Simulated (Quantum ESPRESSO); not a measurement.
**(Ga1-xAlx)2O3 corundum: energy of mixing**

What does it cost to mix the two end members?

Calculated with Quantum ESPRESSO 7.5, PBEsol, GBRV 1.5 ultrasoft potentials, cutoff 680 eV, Fermi–Dirac smearing 0.02 eV, k-mesh 6×6×6, no spin polarisation, no spin-orbit coupling in one row; meshes follow the cell at fixed spacing.

Each composition is one ordered cell of the corundum structure with 4 sites to fill (x is the share of Al on the Ga sites), chosen so that its near-neighbour pairs are as close to random as the cell allows, with cell and atoms relaxed. The cell at x = 0.25: a = 5.2858 Å, b = 5.2858 Å, c = 5.2858 Å, α = 55.82°, β = 55.82°, γ = 55.82°.

```
   x  formula  space group  mixing energy for each mixed site (meV)
   0    Ga2O3         R-3c                                      0.0
0.25  AlGa3O6           R3                                     13.0
 0.5   AlGaO3          R32                                     28.5
   1    Al2O3         R-3c                                      0.0
```

**Question.** Fit the trend and give the value at x = 0.75, a row left out above.

The law is y = (1 − x) y0 + x y1 − b x(1 − x). With w = x(1 − x) and δ the distance of each inner row from the straight line, b = −Σδw/Σw².

| x | w | δ |
| --- | --- | --- |
| 0.25 | 0.1875 | 13.0 |
| 0.5 | 0.2500 | 28.5 |

Σδw = 9.562 and Σw² = 0.09766, so b = −98 meV. At x = 0.75 the law gives 18.4 meV. The run itself gives 13.0 meV, so the estimate misses by 5.4 meV; the fitted rows themselves lie up to 5.4 meV off the law.

The interaction parameter of a regular solution is Ω = −b = 98 meV for each mixed site. It is positive, and Ω/2k_B = 568 K is the top of the miscibility gap in that model, a rough figure that leaves out vibrations, ordering and substrate strain. One end member is not in its stable structure here, so this is mixing within one structure type.

One small ordered cell stands for each composition, so a random alloy may differ.

Measured cost of this study's runs, whether or not they are used above (Quantum ESPRESSO's pw.x, cell relaxation, bands at fixed density and linear response, PBEsol, 10 atoms, cutoff 680.3 eV), on shared hosts:

| formula | k-mesh | hardware | wall time |
| --- | --- | --- | --- |
| Ga2O3 | 6×6×6 | 8 MPI ranks of Arm Neoverse V2 | 13 min |
| AlGa3O6 | 6×6×6 | 8 MPI ranks of Arm Neoverse V1 | 18 min |
| AlGaO3 | 6×6×6 | 4 MPI ranks of Intel Xeon Platinum 8559C (Emerald Rapids) | 12 min |
| Al3GaO6 | 7×7×7 | 8 MPI ranks of Arm Neoverse V1 | 15 min |
| Al2O3 | 7×7×7 | 8 MPI ranks of Arm Neoverse V1 | 5.8 min |

[Logs are printed without paths, hosts, clocks, repeated set-up lines and the standing remarks that a program may print on its own settings, such as how far it seeks lower states.]
